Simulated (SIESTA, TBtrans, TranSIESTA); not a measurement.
# Green-function transport: two Li(100) faces with their outer planes 2.6 Å apart, first of a series

How does the conductance change along a series of junctions, the first being two Li(100) faces with their outer planes 2.6 Å apart? The current runs along the third cell vector; the first and last atoms are layers of the leads.

Program: SIESTA 5.4.2, TranSIESTA 5.4.2 and TBtrans 5.4.2. Level of theory: PBE, numerical atomic orbitals (DZP), PseudoDojo norm-conserving files converted to PSML; Green functions with half-infinite leads, in the first sound run; inputs show where later runs differ. Results are calculated unless marked as measured.

Most raw output is cut from this account.

## (1) The starting structure

The cell holds 12 atoms: 12 Li. Its edges and angles: a = 3.440 Å, b = 3.440 Å, c = 21.520 Å, α = 90.0°, β = 90.0°, γ = 90.0°. Regions: left electrode layer, 4 atoms (4 Li); scattering region, 4 atoms (4 Li); right electrode layer, 4 atoms (4 Li). The structure's axis is c.

As a file:

```cif
data_structure
_symmetry_space_group_name_H-M 'P 1'
_symmetry_Int_Tables_number 1
_cell_length_a 3.4400
_cell_length_b 3.4400
_cell_length_c 21.5200
_cell_angle_alpha 90.000
_cell_angle_beta 90.000
_cell_angle_gamma 90.000
_cell_volume 254.66
loop_
_atom_site_label
_atom_site_type_symbol
_atom_site_fract_x
_atom_site_fract_y
_atom_site_fract_z
_atom_site_occupancy
Li1 Li 0.00000 0.00000 0.03996 1
Li2 Li 0.50000 0.50000 0.11989 1
Li3 Li 0.00000 0.00000 0.19981 1
Li4 Li 0.50000 0.50000 0.27974 1
Li5 Li 0.00000 0.00000 0.35967 1
Li6 Li 0.50000 0.50000 0.43959 1
Li7 Li 0.00000 0.00000 0.56041 1
Li8 Li 0.50000 0.50000 0.64033 1
Li9 Li 0.00000 0.00000 0.72026 1
Li10 Li 0.50000 0.50000 0.80019 1
Li11 Li 0.00000 0.00000 0.88011 1
Li12 Li 0.50000 0.50000 0.96004 1
```

## (2) Bulk run of the lead

First the electrode alone: a periodic run of one principal layer, saved for the self-energies. Its Fermi level is the reference for all that follows.

Input file ELEC.fdf:

```
SystemLabel ELEC
NumberOfAtoms 4
NumberOfSpecies 1
%block ChemicalSpeciesLabel
  1 3 Li
%endblock ChemicalSpeciesLabel
LatticeConstant 1.0 Ang
%block LatticeVectors
  3.440000 0.000000 0.000000
  0.000000 3.440000 0.000000
  0.000000 0.000000 6.880000
%endblock LatticeVectors
AtomicCoordinatesFormat Ang
%block AtomicCoordinatesAndAtomicSpecies
  0.000000 0.000000 0.860000 1
  1.720000 1.720000 2.580000 1
  0.000000 0.000000 4.300000 1
  1.720000 1.720000 6.020000 1
%endblock AtomicCoordinatesAndAtomicSpecies
XC.Functional GGA
XC.Authors PBE
PAO.BasisSize DZP
PAO.EnergyShift 0.01 Ry
PAO.SplitNorm 0.15
Mesh.Cutoff 300 Ry
ElectronicTemperature 300 K
Spin non-polarized
MaxSCFIterations 200
SCF.MustConverge true
SCF.DM.Tolerance 0.0001
SCF.H.Tolerance 0.001 eV
SCF.Mixer.Method Pulay
SCF.Mixer.Weight 0.05
SCF.Mixer.History 10
WriteMullikenPop 1
PAO.Polarization.NonPerturbative true
%block kgrid.MonkhorstPack
  8 0 0 0.0
  0 8 0 0.0
  0 0 14 0.0
%endblock kgrid.MonkhorstPack
Diag.ParallelOverK true
TS.HS.Save true
TS.DE.Save true
```

On the command line:

```
OMP_NUM_THREADS=1 mpirun -n 4 siesta ELEC.fdf > s0.lead.out
```

The job ended after 3.6 s (4 MPI ranks of Arm Neoverse V1, shared host; peak memory 0.67 GiB).

This step gave:

```
free energy                                    : -783.4289 eV
Fermi energy                                   : -6.041 eV
orbitals                                       : 24
largest coupling past the next principal layer : 0.002195 eV
```

SIESTA lists orbital radii in bohr. The longest on the lead's atoms, 8.99 bohr, is 4.76 Å, so two such orbitals overlap up to 9.51 Å; the nearest atoms of layers two apart are 8.94 Å apart. The projectors of the pseudopotentials let the Hamiltonian reach a little farther than the overlap.

A principal layer may touch only the next one. The stored Hamiltonian's elements past the next layer are 0.0022 eV at most, small enough to leave out.

## (3) Self-consistent junction, 0 V, case gap 2.6 Å

This step: PBE, numerical atomic orbitals (DZP), PseudoDojo norm-conserving files converted to PSML; open system by non-equilibrium Green functions (TranSIESTA 5.4.2).

Now the junction itself. A periodic cycle gives a start, then the density is found from Green functions with open boundaries, summed on a complex contour that starts below the deepest valence shell.

Input file DEV.fdf:

```
SystemLabel DEV
NumberOfAtoms 12
NumberOfSpecies 1
%block ChemicalSpeciesLabel
  1 3 Li
%endblock ChemicalSpeciesLabel
LatticeConstant 1.0 Ang
%block LatticeVectors
  3.440000 0.000000 0.000000
  0.000000 3.440000 0.000000
  0.000000 0.000000 21.520000
%endblock LatticeVectors
AtomicCoordinatesFormat Ang
%block AtomicCoordinatesAndAtomicSpecies
  0.000000 0.000000 0.860000 1
  1.720000 1.720000 2.580000 1
  0.000000 0.000000 4.300000 1
  1.720000 1.720000 6.020000 1
  0.000000 0.000000 7.740000 1
  1.720000 1.720000 9.460000 1
  0.000000 0.000000 12.060000 1
  1.720000 1.720000 13.780000 1
  0.000000 0.000000 15.500000 1
  1.720000 1.720000 17.220000 1
  0.000000 0.000000 18.940000 1
  1.720000 1.720000 20.660000 1
%endblock AtomicCoordinatesAndAtomicSpecies
XC.Functional GGA
XC.Authors PBE
PAO.BasisSize DZP
PAO.EnergyShift 0.01 Ry
PAO.SplitNorm 0.15
Mesh.Cutoff 300 Ry
ElectronicTemperature 300 K
Spin non-polarized
MaxSCFIterations 200
SCF.MustConverge true
SCF.DM.Tolerance 0.002
SCF.H.Tolerance 0.03 eV
TS.SCF.DM.Tolerance 0.0001
TS.SCF.H.Tolerance 2.205e-04 Ry
SCF.Mixer.Method Pulay
SCF.Mixer.Weight 0.05
SCF.Mixer.History 10
WriteMullikenPop 1
PAO.Polarization.NonPerturbative true
%block kgrid.MonkhorstPack
  8 0 0 0.0
  0 8 0 0.0
  0 0 3 0.0
%endblock kgrid.MonkhorstPack
%block TS.Elecs
  Left
  Right
%endblock TS.Elecs
%block TS.Elec.Left
  HS ELEC.TSHS
  DM-init bulk
  chemical-potential Left
  semi-inf-direction -A3
  electrode-position 1
  bulk true
  Eta 0.0001 eV
  Out-of-core true
  tbt.Out-of-core false
%endblock TS.Elec.Left
%block TS.Elec.Right
  HS ELEC.TSHS
  DM-init bulk
  chemical-potential Right
  semi-inf-direction +A3
  electrode-position end -1
  bulk true
  Eta 0.0001 eV
  Out-of-core true
  tbt.Out-of-core false
%endblock TS.Elec.Right
%block TS.ChemPots
  Left
  Right
%endblock TS.ChemPots
%block TS.ChemPot.Left
  mu V/2
  contour.eq
    begin
      C-Left
      T-Left
    end
%endblock TS.ChemPot.Left
%block TS.Contour.C-Left
  part circle
  from -70.0 eV + V/2 to -10 kT + V/2
  points 40
  method g-legendre
%endblock TS.Contour.C-Left
%block TS.Contour.T-Left
  part tail
  from prev to inf
  points 10
  method g-fermi
%endblock TS.Contour.T-Left
%block TS.ChemPot.Right
  mu -V/2
  contour.eq
    begin
      C-Right
      T-Right
    end
%endblock TS.ChemPot.Right
%block TS.Contour.C-Right
  part circle
  from -70.0 eV - V/2 to -10 kT - V/2
  points 40
  method g-legendre
%endblock TS.Contour.C-Right
%block TS.Contour.T-Right
  part tail
  from prev to inf
  points 10
  method g-fermi
%endblock TS.Contour.T-Right
TS.Elecs.Neglect.Principal true
TS.Contours.Eq.Pole 2.5 eV
%block TS.Contours.nEq
  neq
%endblock TS.Contours.nEq
%block TS.Contour.nEq.neq
  part line
  from -|V|/2 - 5 kT to |V|/2 + 5 kT
  delta 0.02 eV
  method mid-rule
%endblock TS.Contour.nEq.neq
Diag.ParallelOverK true
SaveElectrostaticPotential true
DM.UseSaveDM true
SolutionMethod transiesta
TS.Voltage 0 eV
TS.SCF.dQ.Converge false
TS.Contours.nEq.Eta 0.005 eV
```

On the command line:

```
OMP_NUM_THREADS=1 mpirun -n 4 siesta DEV.fdf > s0.scf0.out
```

It took 26 s on 4 MPI ranks; peak memory 0.82 GiB.

Numbers from this step:

```yaml
orbitals: 72
excess_charge_of_the_open_region: -0.00519 e
```

The open region is not held to a fixed charge; it ends 0.0052 electron under neutrality, which is small.

## (4) T(E) at 0 V, case gap 2.6 Å

This step: PBE, numerical atomic orbitals (DZP), PseudoDojo norm-conserving files converted to PSML; open system by non-equilibrium Green functions (TBtrans 5.4.2).

With the Hamiltonian fixed, the transmission follows on an energy grid along the real axis; no further self-consistency is needed.

Input file TBT.fdf:

```
TS.Voltage 0 eV
%block TBT.k
  14 0 0 0.0
  0 14 0 0.0
  0 0 1 0.0
%endblock TBT.k
%block TBT.Contour.line
  from -1.02 eV to 1.02 eV
  delta 0.04 eV
  method mid-rule
%endblock TBT.Contour.line
TBT.T.Bulk true
TBT.DOS.Gf true
TBT.T.Eig 0
TBT.Elecs.Eta 0.0001 eV
%include DEV.fdf
```

On the command line:

```
OMP_NUM_THREADS=1 mpirun -n 4 tbtrans TBT.fdf > s0.tbt0.out
```

The job ended after 4.5 s (4 MPI ranks; peak memory 0.16 GiB).

Numbers from this step:

```
transmission at the Fermi level : 0.9360
open channels of the lead       : 1.229
conductance                     : 0.9353 G₀
conductance per area            : 6.12e14 S/m²
thermopower                     : -2.201 μV/K
```

One spin. Transmission against energy, zero at the Fermi level:

energy (eV), transmission and a bar from the least value:
```
   -1.000       0.65 
   -0.920       0.67 ##
   -0.800       0.71 #####
   -0.720       0.73 #######
   -0.600       0.77 ##########
   -0.520       0.79 ############
   -0.440       0.81 #############
   -0.320       0.84 ################
   -0.240       0.86 ##################
   -0.160       0.89 ####################
   -0.040       0.92 #######################
    0.000       0.94 ########################
    0.040       0.95 #########################
    0.160       0.98 ############################
    0.240       1.00 ##############################
    0.320       1.00 ##############################
    0.440       0.95 ##########################
    0.520       0.89 #####################
    0.600       0.90 ######################
    0.720       0.87 ###################
    0.800       0.88 ###################
    0.920       0.79 ############
    1.000       0.75 #########
```

At the mean Fermi level; k in fractions of b1, b2. Transmission by k, the first 40 of 100 rows:

```tsv
k1	k2	weight	t
-0.4286	0	0.0102	1.319
-0.3571	0	0.0102	0.9948
-0.2857	0	0.0102	0.9998
-0.2143	0	0.0102	0.9958
-0.1429	0	0.0102	0.9901
-0.07143	0	0.0102	0.9845
0	0	0.005102	0.9819
0.5	0	0.005102	1.514
-0.4286	0.07143	0.0102	1.284
-0.3571	0.07143	0.0102	0.9918
-0.2857	0.07143	0.0102	1
-0.2143	0.07143	0.0102	0.997
-0.1429	0.07143	0.0102	0.9917
-0.07143	0.07143	0.0102	0.9868
0	0.07143	0.0102	0.9845
0.07143	0.07143	0.0102	0.9868
0.1429	0.07143	0.0102	0.9917
0.2143	0.07143	0.0102	0.997
0.2857	0.07143	0.0102	1
0.3571	0.07143	0.0102	0.9918
0.4286	0.07143	0.0102	1.284
0.5	0.07143	0.0102	1.489
-0.4286	0.1429	0.0102	1.144
-0.3571	0.1429	0.0102	0.9783
-0.2857	0.1429	0.0102	0.9981
-0.2143	0.1429	0.0102	0.9994
-0.1429	0.1429	0.0102	0.9956
-0.07143	0.1429	0.0102	0.9917
0	0.1429	0.0102	0.9901
0.07143	0.1429	0.0102	0.9917
0.1429	0.1429	0.0102	0.9956
0.2143	0.1429	0.0102	0.9994
0.2857	0.1429	0.0102	0.9981
0.3571	0.1429	0.0102	0.9783
0.4286	0.1429	0.0102	1.144
0.5	0.1429	0.0102	1.397
-0.4286	0.2143	0.0102	0.8832
-0.3571	0.2143	0.0102	0.9487
-0.2857	0.2143	0.0102	0.988
-0.2143	0.2143	0.0102	0.9991
```

Mulliken DOS an atom, one spin over height of the atomic layer and energy from the Fermi level.

Values in states/eV, 22 rows by 4 columns, each cell a mean:
```
0.18 0.19 0.19 0.18
0.21 0.22 0.22 0.21
0.24 0.26 0.26 0.24
0.21 0.22 0.22 0.21
0.22 0.23 0.23 0.22
0.20 0.22 0.22 0.20
0.37 0.73 0.73 0.37
0.22 0.27 0.27 0.22
0.22 0.26 0.26 0.22
0.21 0.23 0.23 0.21
0.21 0.22 0.22 0.21
0.20 0.21 0.21 0.20
0.20 0.20 0.20 0.20
0.19 0.19 0.19 0.19
0.17 0.18 0.18 0.17
0.16 0.17 0.17 0.16
0.15 0.17 0.17 0.15
0.16 0.17 0.17 0.16
0.16 0.16 0.16 0.16
0.16 0.16 0.16 0.16
0.16 0.16 0.16 0.16
0.16 0.16 0.16 0.16
```
Columns: height of the atomic layer (Å) from 7.74 to 13.8 (not evenly spaced); rows upwards: energy from the Fermi level (eV) from -1 to 1.

One spin. Table of open channels of the lead by energy, zero at the Fermi level:

```tsv
energy (eV)	open channels of the lead
-1.000	0.903
-0.960	0.903
-0.880	0.903
-0.840	0.903
-0.800	0.943
-0.720	0.984
-0.680	0.984
-0.640	0.984
-0.560	0.984
-0.520	1.03
-0.440	1.03
-0.400	1.05
-0.360	1.09
-0.280	1.11
-0.240	1.15
-0.200	1.15
-0.120	1.19
-0.080	1.19
-0.040	1.23
0.000	1.23
0.040	1.23
0.080	1.23
0.120	1.23
0.200	1.31
0.240	1.31
0.280	1.30
0.360	1.26
0.400	1.32
0.440	1.28
0.520	1.22
0.560	1.22
0.640	1.26
0.680	1.18
0.720	1.18
0.800	1.24
0.840	1.20
0.880	1.20
0.960	1.04
1.000	1.04
```

One spin; device region. Table of density of states, device by energy, zero at the Fermi level; read off at these points:

```tsv
energy (eV)	density of states, device (states/eV)
-1.000	0.639
-0.920	0.639
-0.800	0.634
-0.720	0.653
-0.600	0.644
-0.520	0.640
-0.440	0.644
-0.320	0.708
-0.240	0.755
-0.160	0.792
-0.040	0.836
0.000	0.846
0.040	0.851
0.160	0.890
0.240	0.975
0.320	1.08
0.440	3.86
0.520	0.818
0.600	0.900
0.720	0.871
0.800	1.11
0.920	0.820
1.000	0.709
```

The conductance is 0.935 G0. By hand: With G0 = 2e²/h = 77.48 µS, G = 0.935 × 77.48 µS = 72.5 µS, a resistance of 13.8 kΩ a cell. Mott's formula S = −(π²k²T/3e) d ln T/dE has the factor 7.33 µV/K × eV at 300 K; T(−0.05 eV) = 0.9213 and T(+0.05 eV) = 0.9488 give a slope of 0.295 per eV and S ≈ -2.16 µV/K, against -2.20 from the full integral. Per area that is a resistance of 0.00163 Ω µm², or 0.387 fΩ m² once the contact resistance of the lead's 1.225 channels (thermal mean) is taken off.

## (5) Self-consistent junction, 0 V, case gap 3.1 Å

This step: PBE, numerical atomic orbitals (DZP), PseudoDojo norm-conserving files converted to PSML; open system by non-equilibrium Green functions (TranSIESTA 5.4.2).

Changed here: gap 3.1 Å.

Changes to DEV.fdf since step 3:

```diff
@@ -10,3 +10,3 @@
   0.000000 3.440000 0.000000
-  0.000000 0.000000 21.520000
+  0.000000 0.000000 22.020000
 %endblock LatticeVectors
@@ -20,8 +20,8 @@
   1.720000 1.720000 9.460000 1
-  0.000000 0.000000 12.060000 1
-  1.720000 1.720000 13.780000 1
-  0.000000 0.000000 15.500000 1
-  1.720000 1.720000 17.220000 1
-  0.000000 0.000000 18.940000 1
-  1.720000 1.720000 20.660000 1
+  0.000000 0.000000 12.560000 1
+  1.720000 1.720000 14.280000 1
+  0.000000 0.000000 16.000000 1
+  1.720000 1.720000 17.720000 1
+  0.000000 0.000000 19.440000 1
+  1.720000 1.720000 21.160000 1
 %endblock AtomicCoordinatesAndAtomicSpecies
```

On the command line:

```
OMP_NUM_THREADS=1 mpirun -n 4 siesta DEV.fdf > s1.scf0.out
```

Elapsed: 26 s, on 4 MPI ranks; peak memory 0.81 GiB.

The open region is not held to a fixed charge; it ends 0.0043 electron under neutrality, which is small.

## (6) T(E) at 0 V, case gap 3.1 Å

This step: PBE, numerical atomic orbitals (DZP), PseudoDojo norm-conserving files converted to PSML; open system by non-equilibrium Green functions (TBtrans 5.4.2).

TBT.fdf is that of step 4.

On the command line:

```
OMP_NUM_THREADS=1 mpirun -n 4 tbtrans TBT.fdf > s1.tbt0.out
```

It took 4.5 s on 4 MPI ranks; peak memory 0.17 GiB.

One spin. The transmission by energy, zero at the Fermi level:

```tsv
energy (eV)	transmission
-1.000	0.492
-0.960	0.506
-0.880	0.527
-0.840	0.538
-0.800	0.549
-0.720	0.571
-0.680	0.582
-0.640	0.591
-0.560	0.614
-0.520	0.624
-0.440	0.645
-0.400	0.654
-0.360	0.665
-0.280	0.688
-0.240	0.699
-0.200	0.710
-0.120	0.733
-0.080	0.744
-0.040	0.755
0.000	0.766
0.040	0.776
0.080	0.787
0.120	0.798
0.200	0.819
0.240	0.829
0.280	0.828
0.320	0.833
0.360	0.823
0.400	0.821
0.440	0.808
0.520	0.766
0.560	0.772
0.640	0.761
0.680	0.743
0.720	0.745
0.800	0.736
0.840	0.712
0.880	0.700
0.960	0.645
1.000	0.644
```

The conductance is 0.766 G0, 18 % under that of the case gap 2.6 Å. By hand: Mott's formula S = −(π²k²T/3e) d ln T/dE has the factor 7.33 µV/K × eV at 300 K; T(−0.05 eV) = 0.7523 and T(+0.05 eV) = 0.7790 give a slope of 0.349 per eV and S ≈ -2.56 µV/K, against -2.58 from the full integral. Per area that is a resistance of 0.00199 Ω µm², or 0.748 fΩ m² once the contact resistance of the lead's 1.225 channels (thermal mean) is taken off.

## (7) The junction at zero bias, case gap 3.6 Å

This step: PBE, numerical atomic orbitals (DZP), PseudoDojo norm-conserving files converted to PSML; open system by non-equilibrium Green functions (TranSIESTA 5.4.2).

Changed here: gap 3.6 Å.

Changes to DEV.fdf since step 5:

```diff
@@ -10,3 +10,3 @@
   0.000000 3.440000 0.000000
-  0.000000 0.000000 22.020000
+  0.000000 0.000000 22.520000
 %endblock LatticeVectors
@@ -20,8 +20,8 @@
   1.720000 1.720000 9.460000 1
-  0.000000 0.000000 12.560000 1
-  1.720000 1.720000 14.280000 1
-  0.000000 0.000000 16.000000 1
-  1.720000 1.720000 17.720000 1
-  0.000000 0.000000 19.440000 1
-  1.720000 1.720000 21.160000 1
+  0.000000 0.000000 13.060000 1
+  1.720000 1.720000 14.780000 1
+  0.000000 0.000000 16.500000 1
+  1.720000 1.720000 18.220000 1
+  0.000000 0.000000 19.940000 1
+  1.720000 1.720000 21.660000 1
 %endblock AtomicCoordinatesAndAtomicSpecies
@@ -49,3 +49,3 @@
   0 8 0 0.0
-  0 0 3 0.0
+  0 0 2 0.0
 %endblock kgrid.MonkhorstPack
```

On the command line:

```
OMP_NUM_THREADS=1 mpirun -n 4 siesta DEV.fdf > s2.scf0.out
```

Wall time 25 s (4 MPI ranks); peak memory 0.81 GiB.

The open region is not held to a fixed charge; it ends 0.0033 electron under neutrality, which is small.

## (8) T(E) at 0 V, case gap 3.6 Å

This step: PBE, numerical atomic orbitals (DZP), PseudoDojo norm-conserving files converted to PSML; open system by non-equilibrium Green functions (TBtrans 5.4.2).

TBT.fdf is that of step 6.

On the command line:

```
OMP_NUM_THREADS=1 mpirun -n 4 tbtrans TBT.fdf > s2.tbt0.out
```

Wall time 4.5 s (4 MPI ranks); peak memory 0.18 GiB.

One spin. The transmission by energy, zero at the Fermi level:

```tsv
energy (eV)	transmission
-1.000	0.345
-0.920	0.369
-0.880	0.379
-0.800	0.400
-0.720	0.421
-0.640	0.440
-0.600	0.453
-0.520	0.473
-0.440	0.493
-0.360	0.514
-0.320	0.527
-0.240	0.546
-0.160	0.568
-0.120	0.579
-0.040	0.601
0.000	0.612
0.040	0.623
0.120	0.645
0.160	0.656
0.240	0.678
0.320	0.694
0.360	0.700
0.400	0.705
0.440	0.697
0.520	0.668
0.600	0.684
0.640	0.677
0.720	0.657
0.800	0.653
0.880	0.631
0.920	0.620
1.000	0.587
```

The conductance is 0.612 G0, 0.65 times that of the case gap 2.6 Å. Per area that is a resistance of 0.00250 Ω µm², or 1.25 fΩ m² once the contact resistance of the lead's 1.225 channels (thermal mean) is taken off.

## (9) Self-consistent junction, 0 V, case gap 4.1 Å

This step: PBE, numerical atomic orbitals (DZP), PseudoDojo norm-conserving files converted to PSML; open system by non-equilibrium Green functions (TranSIESTA 5.4.2).

Changed here: gap 4.1 Å.

Changes to DEV.fdf since step 7:

```diff
@@ -10,3 +10,3 @@
   0.000000 3.440000 0.000000
-  0.000000 0.000000 22.520000
+  0.000000 0.000000 23.020000
 %endblock LatticeVectors
@@ -20,8 +20,8 @@
   1.720000 1.720000 9.460000 1
-  0.000000 0.000000 13.060000 1
-  1.720000 1.720000 14.780000 1
-  0.000000 0.000000 16.500000 1
-  1.720000 1.720000 18.220000 1
-  0.000000 0.000000 19.940000 1
-  1.720000 1.720000 21.660000 1
+  0.000000 0.000000 13.560000 1
+  1.720000 1.720000 15.280000 1
+  0.000000 0.000000 17.000000 1
+  1.720000 1.720000 18.720000 1
+  0.000000 0.000000 20.440000 1
+  1.720000 1.720000 22.160000 1
 %endblock AtomicCoordinatesAndAtomicSpecies
```

On the command line:

```
OMP_NUM_THREADS=1 mpirun -n 4 siesta DEV.fdf > s3.scf0.out
```

It took 28 s on 4 MPI ranks; peak memory 0.81 GiB.

The open region is not held to a fixed charge; it ends 0.0044 electron under neutrality, which is small.

## (10) Transmission at zero bias, case gap 4.1 Å

This step: PBE, numerical atomic orbitals (DZP), PseudoDojo norm-conserving files converted to PSML; open system by non-equilibrium Green functions (TBtrans 5.4.2).

TBT.fdf is that of step 8.

On the command line:

```
OMP_NUM_THREADS=1 mpirun -n 4 tbtrans TBT.fdf > s3.tbt0.out
```

It took 4.5 s on 4 MPI ranks; peak memory 0.19 GiB.

One spin. The transmission by energy, zero at the Fermi level:

```tsv
energy (eV)	transmission
-1.000	0.219
-0.920	0.241
-0.800	0.267
-0.720	0.286
-0.600	0.314
-0.520	0.333
-0.440	0.352
-0.320	0.383
-0.240	0.402
-0.160	0.422
-0.040	0.454
0.000	0.465
0.040	0.476
0.160	0.509
0.240	0.533
0.320	0.556
0.400	0.586
0.440	0.583
0.520	0.563
0.600	0.591
0.640	0.602
0.720	0.579
0.800	0.585
0.920	0.565
1.000	0.530
```

The conductance is 0.465 G0, 0.50 times that of the case gap 2.6 Å. By hand: Mott's formula S = −(π²k²T/3e) d ln T/dE has the factor 7.33 µV/K × eV at 300 K; T(−0.05 eV) = 0.4514 and T(+0.05 eV) = 0.4783 give a slope of 0.579 per eV and S ≈ -4.24 µV/K, against -4.26 from the full integral. Per area that is a resistance of 0.00329 Ω µm², or 2.04 fΩ m² once the contact resistance of the lead's 1.225 channels (thermal mean) is taken off.

## (11) The junction at zero bias, case gap 4.6 Å

This step: PBE, numerical atomic orbitals (DZP), PseudoDojo norm-conserving files converted to PSML; open system by non-equilibrium Green functions (TranSIESTA 5.4.2).

Changed here: gap 4.6 Å.

Changes to DEV.fdf since step 9:

```diff
@@ -10,3 +10,3 @@
   0.000000 3.440000 0.000000
-  0.000000 0.000000 23.020000
+  0.000000 0.000000 23.520000
 %endblock LatticeVectors
@@ -20,8 +20,8 @@
   1.720000 1.720000 9.460000 1
-  0.000000 0.000000 13.560000 1
-  1.720000 1.720000 15.280000 1
-  0.000000 0.000000 17.000000 1
-  1.720000 1.720000 18.720000 1
-  0.000000 0.000000 20.440000 1
-  1.720000 1.720000 22.160000 1
+  0.000000 0.000000 14.060000 1
+  1.720000 1.720000 15.780000 1
+  0.000000 0.000000 17.500000 1
+  1.720000 1.720000 19.220000 1
+  0.000000 0.000000 20.940000 1
+  1.720000 1.720000 22.660000 1
 %endblock AtomicCoordinatesAndAtomicSpecies
```

On the command line:

```
OMP_NUM_THREADS=1 mpirun -n 4 siesta DEV.fdf > s4.scf0.out
```

Run time: 26 s. Hardware: 4 MPI ranks; peak memory 0.81 GiB.

The open region is not held to a fixed charge; it ends 0.0055 electron under neutrality, which is small.

(Part 1 of 2 ends here.)

[Logs are printed without paths, hosts, clocks, repeated set-up lines and the standing remarks that a program may print on its own settings, such as how far it seeks lower states.]

[Hosts, paths, dates, database ids (printed as entryN), source tags and the programs' standing remarks are cut or masked in the printed files.]
